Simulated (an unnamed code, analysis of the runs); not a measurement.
# Scatterers in a linear Ti chain

Aim: how strongly do single defects scatter electrons in this chain?

Calculated with the unnamed code; DFT RPBE, plane waves, PAW; relaxation of a chain's period, in the first sound run; inputs show where later runs differ.

This is a report of a sequence of runs, with most program output left out.

In doubt: warnings of the run leave room for a lower electronic state (step 4), so energies may not be the lowest and differences between runs may mislead.

**1. Set-up**

The cell holds 1 atom: 1 Ti. Its edges and angles: a = 7.500 Å, b = 7.500 Å, c = 2.976 Å, α = 90.0°, β = 90.0°, γ = 90.0°. Vacuum lies along a and b. The structure's axis is c.

**2. The relaxed wire**

Band widths follow the bond lengths, so the chain is relaxed first. The atoms and the third cell vector are free; the box across stays fixed as vacuum. Moments are seeded so that a magnetic state can form if it lies lower. A Fermi-Dirac smearing is set since the result may be a metal. The pressure printed is a third of the stress's trace over the whole box, vacuum included; only the stress along the axis is relaxed.

The input, input.yaml:

```yaml
crystal:
  lattice:
    - [7.5, 0.0, 0.0]
    - [0.0, 7.5, 0.0]
    - [0.0, 0.0, 2.976]
  atoms:
    - { symbol: Ti, position: [0.5, 0.5, 0.0], spin: 2.0 }
magnetization:
  spin_polarized: true
kpoints:
  mp_grid: { grid: [1, 1, 27] }
scf:
  occupations: { method: fermi_dirac, width: 0.05 }
hamiltonian:
  xc: rpbe
relax:
  cell: { fix: [a, b, alpha, beta, gamma] }
  max_steps: 60
```

Run with:

```
dft run input.yaml --threads 4 --pin off --max-ram 8192MiB --backend cpu --events-out ev --progress --plain --runs-dir out
```

Elapsed: 5.6 s, on 4 threads of Arm Neoverse V1, shared host; peak memory 0.42 GiB; 20 s of CPU time.

Step by step:

```csv
step,energy less that of the first step (eV),largest force component (eV/Å),pressure (GPa),volume (Å³)
1,0.0000,0.0000,-0.60,167.40
2,-0.0215,0.0000,-0.49,164.05
3,-0.0412,0.0000,-0.15,155.89
4,-0.0416,0.0000,-0.21,157.08
5*,-0.0413,0.0000,-0.21,157.08
```

Relaxation steps marked * repeat the geometry before them on a plane-wave basis chosen anew for their cell, so energy and pressure can jump there.

```csv
cell as run,before,after,change
c (Å),2.976,2.793,-6.2 %
```

Final coordinates:

```cif
data_structure
_symmetry_space_group_name_H-M 'P 1'
_symmetry_Int_Tables_number 1
_cell_length_a 7.5000
_cell_length_b 7.5000
_cell_length_c 2.7925
_cell_angle_alpha 90.000
_cell_angle_beta 90.000
_cell_angle_gamma 90.000
_cell_volume 157.08
loop_
_atom_site_label
_atom_site_type_symbol
_atom_site_fract_x
_atom_site_fract_y
_atom_site_fract_z
_atom_site_occupancy
Ti1 Ti 0.50000 0.50000 0.00000 1
```

Numbers from this step:

- energy at zero smearing: -2500.6436 eV
- total moment: 2.914 μB
- absolute moment: 2.914 μB
- cell length along the wire: 2.793 Å

Site moment by atom:

| atom | site moment (μB) |
| --- | --- |
| Ti1 | 2.01 |

The cell's length comes to 2.793 Å with an absolute moment of 2.91 μB a cell.

**3. The perfect wire**

This step: DFT RPBE, plane waves, PAW; channels and complex bands of a perfect chain (unnamed code).

At the relaxed period the Bloch states of the perfect chain are found at each energy: those that move forward count the open channels, and those that decay describe how a disturbance dies away inside the wire itself. An energy step of 0.035 eV is under the 0.039 eV that the program asks for its thermal average at 300 K.

input.yaml, the sections that differ from step 2:

```yaml
crystal:
  lattice:
    - [7.5, 0.0, 0.0]
    - [0.0, 7.5, 0.0]
    - [0.0, 0.0, 2.7925194158]
  atoms:
    - { symbol: Ti, position: [0.5, 0.5, 0.0], spin: 2.01 }
kpoints:
  mp_grid: { grid: [1, 1, 29] }
output:
  transmission:
    e_range: [-2, 2]
    de: 0.035
    kmesh: [1, 1]
    reduced_basis: true
    leads: [[0, 0]]
# magnetization, scf, hamiltonian: as in step 2
# relax: removed
```

It took 24 s on 4 threads; peak memory 0.46 GiB.

This step gave:

- energy at zero smearing: -2500.6449 eV
- total moment: 2.952 μB
- absolute moment: 2.952 μB
- channels at the energy nearest the Fermi level, spin up: 5
- channels at the energy nearest the Fermi level, spin down: 1
- conductance of the lead as this run defines it: 2.738 G₀
- band gap on the path through both edges: 0 eV

Open channels of the lead against energy, zero at the Fermi level:

```csv
energy (eV),spin up,spin down
-2.000,1,0
-1.895,1,0
-1.790,1,0
-1.685,1,1
-1.615,1,1
-1.510,1,1
-1.405,1,1
-1.300,1,1
-1.195,3,1
-1.090,3,1
-0.985,3,1
-0.915,4,1
-0.810,4,1
-0.705,4,1
-0.600,5,1
-0.495,5,1
-0.390,5,1
-0.285,5,1
-0.215,5,1
-0.110,5,1
-0.005,5,1
0.100,4,1
0.205,4,1
0.310,5,1
0.415,5,1
0.485,5,1
0.590,5,2
0.695,5,4
0.800,4,4
0.905,4,4
1.010,1,4
1.115,1,4
1.185,1,5
1.290,1,5
1.395,3,5
1.500,3,5
1.605,2,5
1.710,2,6
1.815,2,6
1.885,2,6
```

Spin up; the slowest values at each energy, most degenerate partners merged, listed up to 1.5 1/Å. The Im kz of the slowest decaying states by energy, zero at the Fermi level:

```
energy (eV)  decay 1 (Å⁻¹)  decay 2 (Å⁻¹)  decay 3 (Å⁻¹)  decay 4 (Å⁻¹)
     -2.000          0.509          0.573          0.852           1.04
     -1.790          0.436          0.516          0.795          0.998
     -1.615          0.361          0.464          0.742          0.963
     -1.405          0.238          0.389          0.667          0.918
     -1.195          0.295          0.575          0.869          0.997
     -0.985          0.144          0.452          0.814          0.970
     -0.810          0.295          0.764          0.947           1.05
     -0.600          0.694          0.919           1.03           1.21
     -0.390          0.610          0.890          0.997           1.18
     -0.215          0.524          0.866          0.972           1.15
     -0.005          0.382          0.837          0.941           1.12
      0.205         0.0281          0.364          0.808          0.908
      0.415          0.495          0.780          0.875           1.06
      0.590          0.572          0.757          0.845           1.03
      0.800         0.0389          0.643          0.731          0.809
      1.010         0.0528          0.163          0.203          0.701
      1.185         0.0695          0.225          0.373          0.691
      1.395          0.285          0.490          0.674          0.694
      1.605         0.0548          0.334          0.573          0.648
      1.815          0.115          0.376          0.599          0.636
```

Spin down; the slowest values at each energy, most degenerate partners merged, listed up to 1.5 1/Å. Table of Im kz of the slowest decaying states by energy, zero at the Fermi level:

| energy (eV) | decay 1 (Å⁻¹) | decay 2 (Å⁻¹) | decay 3 (Å⁻¹) | decay 4 (Å⁻¹) |
| --- | --- | --- | --- | --- |
| -2.0000 | 0.214 | 0.812 | 0.911 | 1.14 |
| -1.7550 | 0.0364 | 0.773 | 0.875 | 1.11 |
| -1.5100 | 0.732 | 0.837 | 1.07 | 1.11 |
| -1.2650 | 0.688 | 0.795 | 1.04 | 1.07 |
| -0.9850 | 0.634 | 0.743 | 0.995 | 1.02 |
| -0.7400 | 0.583 | 0.693 | 0.955 | 0.971 |
| -0.4950 | 0.526 | 0.636 | 0.914 | 0.921 |
| -0.2500 | 0.462 | 0.571 | 0.865 | 0.869 |
| -0.0050 | 0.387 | 0.494 | 0.801 | 0.820 |
| 0.2400 | 0.292 | 0.398 | 0.728 | 0.766 |
| 0.4850 | 0.139 | 0.258 | 0.640 | 0.705 |
| 0.7650 | 0.508 | 0.625 | 0.775 | 0.893 |
| 1.0100 | 0.329 | 0.538 | 0.728 | 0.853 |
| 1.2550 | 0.425 | 0.677 | 0.810 | 1.11 |
| 1.5000 | 0.247 | 0.620 | 0.765 | 1.07 |
| 1.7450 | 0.552 | 0.716 | 1.02 | 1.14 |

By hand: the program gives 3.7716 × 10^14 S/m² over the cell's cross-section of 56.25 Å² = 5.625 × 10^-19 m², so one cell conducts 2.122 × 10^-4 S. Divided by G0 = 2e²/h = 7.748 × 10^-5 S this is 2.74 G0, a resistance of 4.71 kΩ.

At the computed energy nearest the Fermi level there are 5 spin-up and 1 spin-down channels, and the thermal average gives 2.74 G₀.

**4. Transmission, defect abrupt collinear domain wall**

This step: DFT RPBE, plane waves, PAW; transmission of a junction in a chain (unnamed code).

System of this step: linear Ti chain, abrupt collinear domain wall. The cell holds 12 atoms: 12 Ti. Its edges and angles: a = 7.500 Å, b = 7.500 Å, c = 33.510 Å, α = 90.0°, β = 90.0°, γ = 90.0°. Vacuum lies along a and b. The structure's axis is c.

The cell is now read as a scatterer between two semi-infinite leads, named by two sites one period apart. The scattering states in its self-consistent potential are matched to the leads' states at each energy. One point across is taken, as for a wire in vacuum.

The input, input.yaml:

```yaml
crystal:
  lattice:
    - [7.5, 0.0, 0.0]
    - [0.0, 7.5, 0.0]
    - [0.0, 0.0, 33.5102329896]
  atoms:
    - { symbol: Ti, position: [0.5, 0.5, 0.0], spin: 2.01 }
    - { symbol: Ti, position: [0.5, 0.5, 0.083333333], spin: 2.01 }
    - { symbol: Ti, position: [0.5, 0.5, 0.166666667], spin: 2.01 }
    - { symbol: Ti, position: [0.5, 0.5, 0.25], spin: 2.01 }
    - { symbol: Ti, position: [0.5, 0.5, 0.333333333], spin: 2.01 }
    - { symbol: Ti, position: [0.5, 0.5, 0.416666667], spin: 2.01 }
    - { symbol: Ti, position: [0.5, 0.5, 0.5], spin: -2.01 }
    - { symbol: Ti, position: [0.5, 0.5, 0.583333333], spin: -2.01 }
    - { symbol: Ti, position: [0.5, 0.5, 0.666666667], spin: -2.01 }
    - { symbol: Ti, position: [0.5, 0.5, 0.75], spin: -2.01 }
    - { symbol: Ti, position: [0.5, 0.5, 0.833333333], spin: -2.01 }
    - { symbol: Ti, position: [0.5, 0.5, 0.916666667], spin: -2.01 }
magnetization:
  spin_polarized: true
kpoints:
  mp_grid: { grid: [1, 1, 4] }
scf:
  occupations: { method: fermi_dirac, width: 0.05 }
hamiltonian:
  xc: rpbe
output:
  transmission:
    e_range: [-2, 2]
    de: 0.035
    kmesh: [1, 1]
    reduced_basis: true
    leads: [[2, 3], [8, 9]]
  write_potential: true
  write_density: true
  volumetric_format: npy
```

The job ended after 15 min (4 threads; peak memory 5 GiB; 58 min of CPU time).

Numbers from this step:

| Item | Value |
| --- | --- |
| energy at zero smearing | -30007.9217 eV |
| absolute moment | 34.13 μB |
| transmission at the energy nearest the Fermi level, spin up | 0.9884 |
| transmission at the energy nearest the Fermi level, spin down | 0.9884 |
| step of the lead's Hamiltonian | 44.3 meV |
| conductance of the junction | 0.9886 G₀ |

Transmission against energy, zero at the Fermi level:

```csv
energy (eV),spin up,spin down
-2.000,0,0
-1.790,0,0
-1.615,0.354,0.359
-1.405,0.769,0.769
-1.195,0.877,0.875
-0.985,0.928,0.927
-0.810,0.952,0.952
-0.600,0.967,0.968
-0.390,0.978,0.978
-0.215,0.983,0.983
-0.005,0.988,0.988
0.205,0.993,0.994
0.415,0.997,0.997
0.590,0.996,0.996
0.800,2.08,2.14
1.010,2.75,2.79
1.185,0.965,0.967
1.395,0.868,0.870
1.605,0.866,0.871
1.815,0.654,0.652
```

Open channels of the lead against energy, zero at the Fermi level:

| energy (eV) | spin up | spin down |
| --- | --- | --- |
| -2.000 | 1 | 0 |
| -1.790 | 1 | 0 |
| -1.615 | 1 | 1 |
| -1.405 | 1 | 1 |
| -1.195 | 1 | 1 |
| -0.985 | 3 | 1 |
| -0.810 | 3 | 1 |
| -0.600 | 4 | 1 |
| -0.390 | 5 | 1 |
| -0.215 | 5 | 1 |
| -0.005 | 5 | 1 |
| 0.205 | 4 | 1 |
| 0.415 | 5 | 1 |
| 0.590 | 5 | 1 |
| 0.800 | 5 | 4 |
| 1.010 | 4 | 4 |
| 1.185 | 1 | 4 |
| 1.395 | 1 | 5 |
| 1.605 | 3 | 5 |
| 1.815 | 2 | 6 |

Site moment by atom:

| atom | site moment (μB) |
| --- | --- |
| Ti1 | 1.86 |
| Ti2 | 2.01 |
| Ti3 | 2.04 |
| Ti4 | 2.04 |
| Ti5 | 2.01 |
| Ti6 | 1.86 |
| Ti7 | -1.86 |
| Ti8 | -2.01 |
| Ti9 | -2.04 |
| Ti10 | -2.04 |
| Ti11 | -2.01 |
| Ti12 | -1.86 |

By hand: the program gives 1.3617 × 10^14 S/m² over the cell's cross-section of 56.25 Å² = 5.625 × 10^-19 m², so one cell conducts 7.660 × 10^-5 S. Divided by G0 = 2e²/h = 7.748 × 10^-5 S this is 0.989 G0, a resistance of 13.1 kΩ.

The conductance is 0.989 G₀, with 5 spin-up and 1 spin-down channels open in the lead. The lead's Hamiltonian steps by 44.3 meV, which the program calls too much for a lead.

**5. Conductance and thermopower from T(E)**

This step: Landauer integrals over the computed T(E), interpolated linearly between its energies (analysis of the runs above).

Conductance and thermopower are moments of T(E) over the thermal window; sliding the window along E stands for a gate that leaves T(E) rigid.

Numbers from this step:

```
conductance at 300 K, interpolated from T(E) : 0.9885 G₀
thermopower at 300 K                         : -0.1755 μV/K
Lorenz number over L0                        : 0.9994
spin polarisation of the transmission        : -2.82e-4 %
```

T(E) held rigid; rough near sharp steps of T(E). Table of conductance at 300 K by shift of the leads' level:

```
shift of the leads' level (eV)  conductance at 300 K (G₀)
                         -1.65                      0.145
                         -1.55                      0.551
                         -1.40                      0.768
                         -1.30                      0.831
                         -1.20                      0.873
                         -1.10                      0.903
                         -0.95                      0.933
                         -0.85                      0.947
                         -0.75                      0.957
                         -0.65                      0.964
                         -0.50                      0.973
                         -0.40                      0.977
                         -0.30                      0.981
                         -0.15                      0.985
                         -0.05                      0.987
                          0.05                      0.990
                          0.15                      0.992
                          0.30                      0.995
                          0.40                      0.997
                          0.50                      0.997
                          0.65                       1.08
                          0.75                       1.51
                          0.85                       2.40
                          0.95                       2.52
                          1.10                       1.09
                          1.20                      0.962
                          1.30                      0.921
                          1.40                      0.870
                          1.55                      0.941
                          1.65                      0.636
```

T(E) held rigid; rough near sharp steps of T(E). Thermopower at 300 K against shift of the leads' level:

shift of the leads' level (eV), thermopower at 300 K (μV/K) and a bar from the least value:
```
    -1.65       -176 
    -1.55        -37 ####################
    -1.40         -8 ########################
    -1.30         -4 #########################
    -1.20         -3 #########################
    -1.10         -2 #########################
    -0.95         -1 #########################
    -0.85         -1 #########################
    -0.75         -1 #########################
    -0.65         -1 #########################
    -0.50          0 #########################
    -0.40          0 #########################
    -0.30          0 #########################
    -0.15          0 #########################
    -0.05          0 #########################
     0.05          0 #########################
     0.15          0 #########################
     0.30          0 #########################
     0.40          0 #########################
     0.50          0 #########################
     0.65        -16 #######################
     0.75        -35 ####################
     0.85        -16 #######################
     0.95          8 ###########################
     1.10         32 ##############################
     1.20          4 ##########################
     1.30          4 ##########################
     1.40          3 ##########################
     1.55          8 ###########################
     1.65         26 #############################
```

The two levels move by half the bias each and T(E) is held rigid. Table of current from the zero-bias T(E) by bias:

```
bias (V)  current from the zero-bias T(E) (μA)
   0.000                                     0
   0.100                                  7.66
   0.200                                  15.3
   0.300                                  23.0
   0.400                                  30.6
   0.500                                  38.3
   0.600                                  46.0
   0.700                                  53.6
   0.800                                  61.3
   0.900                                  68.9
   1.000                                  76.5
   1.100                                  84.2
   1.200                                  91.8
   1.300                                  99.6
   1.400                                   108
   1.500                                   117
   1.600                                   127
   1.700                                   139
   1.800                                   153
   1.900                                   166
   2.000                                   179
```

By hand, Mott's formula: S = −(π²k²T/3e) d ln T/dE, and π²k²T/3e = 7.33 μV/K × eV at 300 K. The computed T is 1.97 at -0.075 eV and 1.98 at +0.065 eV (both spins added), so d ln T/dE ≈ 0.0239 per eV and S ≈ -0.175 μV/K, against -0.175 from the integrals.

The thermopower is -0.175 μV/K. The Lorenz ratio is 1.00, where the Wiedemann-Franz law gives 1. Moving the level by up to 0.1 eV either way gives -0.18 to -0.18 μV/K.

(Continued in part 2 of 3.)

[Logs are printed without paths, hosts, clocks, repeated set-up lines and the standing remarks that a program may print on its own settings, such as how far it seeks lower states.]

[Hosts, paths, dates, database ids (printed as entryN), source tags and the programs' standing remarks are cut or masked in the printed files.]
